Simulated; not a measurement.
Computed results, one entry a study.

### Simulated STM of C2H2 on Mg(0001), top site

The cell holds 31 atoms: 27 Mg, 2 C and 2 H. Its edges and angles: a = 9.630 Å, b = 9.630 Å, c = 25.113 Å, α = 90.0°, β = 90.0°, γ = 60.0°. Vacuum lies along c.

```yaml
method: plane-wave DFT, PBE-D3(BJ), built-in PAW; Tersoff-Hamann images (and 1 further level or step)
program: unnamed code
settings_of_one_run: cutoff 600 eV, 6×6×1 k-mesh, Fermi-Dirac occupations, smearing width 0.05 eV, surface C2H2 on Mg(0001), top site, biases (-0.3, -1, -2, 0.3, 1, 2) V, heights (3, 4.5) Å, PAW set soft 2
cost: 4 runs, 9.1 min in all on 4 threads of Intel Xeon 6975P-C (Granite Rapids), shared host (the runs of this entry)
notes: The program’s warnings: slots ram shed and xc potential rough in thin density. The in-plane cell was held at the value typed in, not relaxed.
work_function: 3.50 eV
filled_states_sample_bias_minus_0p3_v_setpoint_the_mean_density_at_3_a: corrugation 1.0 Å, highest over C
filled_states_sample_bias_minus_0p3_v_setpoint_the_mean_density_at_4p5_a: corrugation 0.86 Å, highest over C
filled_states_sample_bias_minus_1_v_setpoint_the_mean_density_at_3_a: corrugation 1.0 Å, highest over C
filled_states_sample_bias_minus_1_v_setpoint_the_mean_density_at_4p5_a: corrugation 0.79 Å, highest over C
filled_states_sample_bias_minus_2_v_setpoint_the_mean_density_at_3_a: corrugation 1.1 Å, highest over C
filled_states_sample_bias_minus_2_v_setpoint_the_mean_density_at_4p5_a: corrugation 0.88 Å, highest over C
empty_states_sample_bias_plus_0p3_v_setpoint_the_mean_density_at_3_a: corrugation 1.4 Å, highest over C
empty_states_sample_bias_plus_0p3_v_setpoint_the_mean_density_at_4p5_a: corrugation 1.2 Å, highest over C
empty_states_sample_bias_plus_1_v_setpoint_the_mean_density_at_3_a: corrugation 1.3 Å, highest over C
empty_states_sample_bias_plus_1_v_setpoint_the_mean_density_at_4p5_a: corrugation 1.2 Å, highest over C
empty_states_sample_bias_plus_2_v_setpoint_the_mean_density_at_3_a: corrugation 0.88 Å, highest over H
empty_states_sample_bias_plus_2_v_setpoint_the_mean_density_at_4p5_a: corrugation 0.47 Å, highest over H
```

The bright spots lie over C in the filled states and over C or, by bias and height, over H in the empty states, with corrugations from 0.47 to 1.4 Å. Between 3 and 5 Å the density falls as exp(−2κz) with κ from 0.70 to 1.11 Å⁻¹, so the current drops by a factor of 4.1 to 9.1 per ångström.

[Logs are printed without paths, hosts, clocks, repeated set-up lines and the standing remarks that a program may print on its own settings, such as how far it seeks lower states.]

[Hosts, paths, dates, database ids (printed as entryN), source tags and the programs' standing remarks are cut or masked in the printed files.]
